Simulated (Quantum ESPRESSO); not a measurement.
# Carriers in Cd2TeS (invented, CuAu-ordered zincblende type), part 4 of 7

Wanted: the gap, valleys, effective masses and constant-relaxation-time transport of Cd2TeS (invented, CuAu-ordered zincblende type).

Quantum ESPRESSO 7.5; DFT PBEsol, scalar-relativistic, plane waves, PseudoDojo norm-conserving pseudopotentials.

So far, gap on the ground-state mesh (eV): step 2 (a first look on a coarse mesh) 0.772; step 3 (relaxing the structure) 0.430; step 4 (ground state) 0.430. The relaxed cell has a = 4.364, c = 6.131 Å (conventional setting).

## Step 5: Band mesh and path

A mesh of 14×14×10 points at fixed density shows where the extrema lie and feeds the interpolation.

Input file nscf.in:

```
&CONTROL
  verbosity = 'high'
  calculation = 'nscf'
  prefix      = 'x'
  outdir      = './tmp'
  pseudo_dir  = './pseudo'
/
&SYSTEM
  nbnd = 41
  ibrav       = 0
  nat         = 4
  ntyp        = 3
  ecutwfc     = 102.0
  occupations = 'fixed'
/
&ELECTRONS
  diago_full_acc = .true.
  diago_thr_init = 1.0d-9
  conv_thr         = 1.0d-12
  mixing_beta      = 0.7
  electron_maxstep = 100
/
ATOMIC_SPECIES
 S      32.0600  S.upf
 Te    127.6000  Te.upf
 Cd    112.4140  Cd.upf
CELL_PARAMETERS angstrom
     4.364449337    0.000000000    0.000000000
     0.000000000    4.364449337    0.000000000
     0.000000000    0.000000000    6.130811564
ATOMIC_POSITIONS crystal
 S      0.000000000   0.000000000   0.000000000
 Te     0.500000000   0.500000000   0.500000000
 Cd     0.000000000   0.500000000   0.219785015
 Cd     0.500000000   0.000000000   0.780214985
K_POINTS automatic
 14 14 10 0 0 0
```

Launch:

```
OMP_NUM_THREADS=1 mpirun -n 4 pw.x -nk 4 -in nscf.in > nscf.out
```

The program printed:

```text
[banner, memory and clock lines left out]
Program PWSCF v.7.5

     Atomic positions and unit cell read from directory:
     ./tmp/x.save/

     Message from routine setup:
     using ibrav=0 with symmetry is DISCOURAGED, use correct ibrav instead

     G-vector sticks info

     bravais-lattice index     =            0
     lattice parameter (alat)  =       8.2476  a.u.
     unit-cell volume          =     788.0858 (a.u.)^3
     number of atoms/cell      =            4
     number of atomic types    =            3
     number of electrons       =        62.00
     number of Kohn-Sham states=           41
     kinetic-energy cutoff     =     102.0000  Ry
     charge density cutoff     =     408.0000  Ry
     Exchange-correlation= PBESOL
                           (   1   4  10   8   0   0   0)

     celldm(1)=   8.247614  celldm(2)=   0.000000  celldm(3)=   0.000000
     celldm(4)=   0.000000  celldm(5)=   0.000000  celldm(6)=   0.000000

     crystal axes: (cart. coord. in units of alat)
               a(1) = (   1.000000   0.000000   0.000000 )
               a(2) = (   0.000000   1.000000   0.000000 )
               a(3) = (   0.000000   0.000000   1.404716 )

     reciprocal axes: (cart. coord. in units 2 pi/alat)
               b(1) = (  1.000000  0.000000  0.000000 )
               b(2) = (  0.000000  1.000000  0.000000 )
               b(3) = (  0.000000  0.000000  0.711888 )

     PseudoPot. # 1 for S  read from file:
     ./pseudo/S.upf
     Pseudo is Norm-conserving + core correction, Zval =  6.0
     Using radial grid of 1146 points,  6 beta functions with:
                l(1) =   0
                l(2) =   0
                l(3) =   1
                l(4) =   1
                l(5) =   2
                l(6) =   2

     PseudoPot. # 2 for Te read from file:
     ./pseudo/Te.upf
     Pseudo is Norm-conserving + core correction, Zval = 16.0
     Using radial grid of 1294 points,  6 beta functions with:
                l(1) =   0
                l(2) =   0
                l(3) =   1
                l(4) =   1
                l(5) =   2
                l(6) =   2

     PseudoPot. # 3 for Cd read from file:
     ./pseudo/Cd.upf
     Pseudo is Norm-conserving + core correction, Zval = 20.0
     Using radial grid of 1368 points,  6 beta functions with:
                l(1) =   0
                l(2) =   0
                l(3) =   1
                l(4) =   1
                l(5) =   2
                l(6) =   2

     atomic species   valence    mass     pseudopotential
     S                 6.00    32.06000     S ( 1.00)
     Te               16.00   127.60000     Te( 1.00)
     Cd               20.00   112.41400     Cd( 1.00)

      8 Sym. Ops. (no inversion) found

   Cartesian axes

     site n.     atom                  positions (alat units)
         1        S      tau(   1) = (   0.0000000   0.0000000   0.0000000  )
         2        Te     tau(   2) = (   0.5000000   0.5000000   0.7023580  )
         3        Cd     tau(   3) = (   0.0000000   0.5000000   0.3087355  )
         4        Cd     tau(   4) = (   0.5000000   0.0000000   1.0959804  )

   Crystallographic axes

     site n.     atom                  positions (cryst. coord.)
         1        S      tau(   1) = (  0.0000000  0.0000000  0.0000000  )
         2        Te     tau(   2) = (  0.5000000  0.5000000  0.5000000  )
         3        Cd     tau(   3) = (  0.0000000  0.5000000  0.2197850  )
         4        Cd     tau(   4) = (  0.5000000  0.0000000  0.7802150  )

     number of k points=   216
                       cart. coord. in units 2pi/alat
        k(    1) = (   0.0000000   0.0000000   0.0000000), wk =   0.0010204
        k(    2) = (   0.0000000   0.0000000   0.0711888), wk =   0.0020408
        k(    3) = (   0.0000000   0.0000000   0.1423775), wk =   0.0020408
        k(    4) = (   0.0000000   0.0000000   0.2135663), wk =   0.0020408
        k(    5) = (   0.0000000   0.0000000   0.2847551), wk =   0.0020408
        k(    6) = (   0.0000000   0.0000000  -0.3559438), wk =   0.0010204
        [...]

                       cryst. coord.
        k(    1) = (   0.0000000   0.0000000   0.0000000), wk =   0.0010204
        k(    2) = (   0.0000000   0.0000000   0.1000000), wk =   0.0020408
        k(    3) = (   0.0000000   0.0000000   0.2000000), wk =   0.0020408
        k(    4) = (   0.0000000   0.0000000   0.3000000), wk =   0.0020408
        k(    5) = (   0.0000000   0.0000000   0.4000000), wk =   0.0020408
        k(    6) = (   0.0000000   0.0000000  -0.5000000), wk =   0.0010204
        [...]

     Dense  grid:   109795 G-vectors     FFT dimensions: (  54,  54,  75)

     Dynamical RAM for                 wfc:       8.58 MB

     Dynamical RAM for     wfc (w. buffer):       8.58 MB

     Dynamical RAM for           str. fact:       5.03 MB

     Dynamical RAM for           local pot:       0.00 MB

     Dynamical RAM for          nlocal pot:      15.06 MB

     Dynamical RAM for                qrad:       4.86 MB

     Dynamical RAM for          rho,v,vnew:      10.03 MB

     Dynamical RAM for           G-vectors:       7.12 MB

     Dynamical RAM for          h,s,v(r/c):       0.31 MB

     Dynamical RAM for          <psi|beta>:       0.05 MB

     Dynamical RAM for                 psi:      17.15 MB

     Dynamical RAM for                hpsi:      17.15 MB

     Dynamical RAM for      wfcinit/wfcrot:      17.19 MB

     The potential is recalculated from file :
     ./tmp/x.save/charge-density

     Starting wfcs are   33 randomized atomic wfcs +    8 random wfcs

     Band Structure Calculation
     Davidson diagonalization with overlap

     Computing kpt #:     1  of    54 on this pool

     Computing kpt #:     2  of    54 on this pool

     Computing kpt #:     3  of    54 on this pool

     Computing kpt #:     4  of    54 on this pool

     Computing kpt #:     5  of    54 on this pool

     Computing kpt #:     6  of    54 on this pool

     Computing kpt #:     7  of    54 on this pool

     Computing kpt #:     8  of    54 on this pool

     Computing kpt #:     9  of    54 on this pool

     Computing kpt #:    10  of    54 on this pool

     Computing kpt #:    11  of    54 on this pool

     Computing kpt #:    12  of    54 on this pool

     Computing kpt #:    13  of    54 on this pool

     Computing kpt #:    14  of    54 on this pool

     Computing kpt #:    15  of    54 on this pool

     Computing kpt #:    16  of    54 on this pool

[...]
Computing kpt #:    47  of    54 on this pool

     Computing kpt #:    48  of    54 on this pool

     Computing kpt #:    49  of    54 on this pool

     Computing kpt #:    50  of    54 on this pool

     Computing kpt #:    51  of    54 on this pool

     Computing kpt #:    52  of    54 on this pool

     Computing kpt #:    53  of    54 on this pool

     Computing kpt #:    54  of    54 on this pool

     ethr =  1.00E-09,  avg # of iterations = 31.2

     End of band structure calculation

          k = 0.0000 0.0000 0.0000 ( 13757 PWs)   bands (ev):

   -94.3861 -94.3861 -55.5010 -55.5010 -55.4832 -55.4828 -55.4531 -55.4531
   -28.3622 -28.3608 -28.3608 -28.3284 -28.3193  -5.0456  -3.3867  -0.7139
    -0.7139  -0.6983  -0.5316  -0.4585  -0.4585  -0.3613  -0.3605  -0.2890
     0.1450   3.1658   5.2233   5.2233   7.2519   7.4814   7.4814   7.9114
    10.4220  10.5904  12.7891  12.8094  12.8094  16.1296  16.2212  16.8495
    16.8495

          k = 0.0000 0.0000 0.0712 ( 13697 PWs)   bands (ev):

   -94.3861 -94.3861 -55.5010 -55.5010 -55.4832 -55.4828 -55.4531 -55.4531
   -28.3622 -28.3608 -28.3608 -28.3284 -28.3193  -5.0417  -3.3888  -0.7093
    -0.7093  -0.6919  -0.5294  -0.4647  -0.4647  -0.3633  -0.3597  -0.2899
     0.1036   3.2514   5.2515   5.2515   6.8955   7.4298   7.4298   8.2838
    10.4577  10.6200  12.6451  12.8888  12.8888  16.0365  16.3664  16.6670
    16.6670

          k = 0.0000 0.0000 0.1424 ( 13701 PWs)   bands (ev):

   -94.3861 -94.3861 -55.5010 -55.5010 -55.4831 -55.4828 -55.4531 -55.4531
   -28.3622 -28.3608 -28.3608 -28.3284 -28.3193  -5.0313  -3.3945  -0.6961
    -0.6961  -0.6723  -0.5235  -0.4823  -0.4823  -0.3693  -0.3574  -0.2922
    -0.0018   3.4883   5.3308   5.3308   6.3552   7.2916   7.2916   8.8646
    10.5678  10.6908  12.3054  13.1137  13.1137  15.6284  16.2219  16.2219
    16.3131

          k = 0.0000 0.0000 0.2136 ( 13741 PWs)   bands (ev):

   -94.3861 -94.3861 -55.5010 -55.5010 -55.4831 -55.4829 -55.4531 -55.4531
   -28.3622 -28.3608 -28.3608 -28.3284 -28.3193  -5.0183  -3.4018  -0.6762
    -0.6762  -0.6388  -0.5164  -0.5075  -0.5075  -0.3786  -0.3543  -0.2954
    -0.1301   3.8325   5.4431   5.4431   5.8177   7.1102   7.1102   9.4452
    10.7399  10.7598  11.9178  13.4507  13.4507  15.1458  15.5575  15.6781
    15.6781

     [... levels at further points cut ...]
          k =-0.5000-0.5000-0.3559 ( 13672 PWs)   bands (ev):

   -94.3861 -94.3861 -55.5012 -55.5010 -55.4830 -55.4830 -55.4533 -55.4531
   -28.3615 -28.3612 -28.3612 -28.3267 -28.3198  -4.7642  -3.0859  -0.5950
    -0.5520  -0.5520  -0.4450  -0.3881  -0.3881  -0.3493  -0.3493   0.1307
     0.3361   3.1683   3.1683   4.8602   5.0541   5.0541   5.1851  11.8193
    11.8193  11.9561  12.5282  13.5778  13.6091  14.6323  14.6323  17.0432
    17.0432

     highest occupied, lowest unoccupied level (ev):     7.4814    7.9114

     XML data file, pseudopotentials, collected wavefunctions
```

It took 4.3 min on 4 MPI ranks of Arm Neoverse V2, shared host; peak memory 0.13 GiB; 17 min of CPU time.

This step gave:

| Property | Result |
| --- | --- |
| gap on the band mesh | 0.4301 eV |

(Continued in part 5 of 7.)

[Launcher and loader lines and one remark on files are left out of these logs.]

[Logs are printed without paths, hosts, clocks, repeated set-up lines and the standing remarks that a program may print on its own settings, such as how far it seeks lower states.]

[Hosts, paths, dates, database ids (printed as entryN), source tags and the programs' standing remarks are cut or masked in the printed files.]
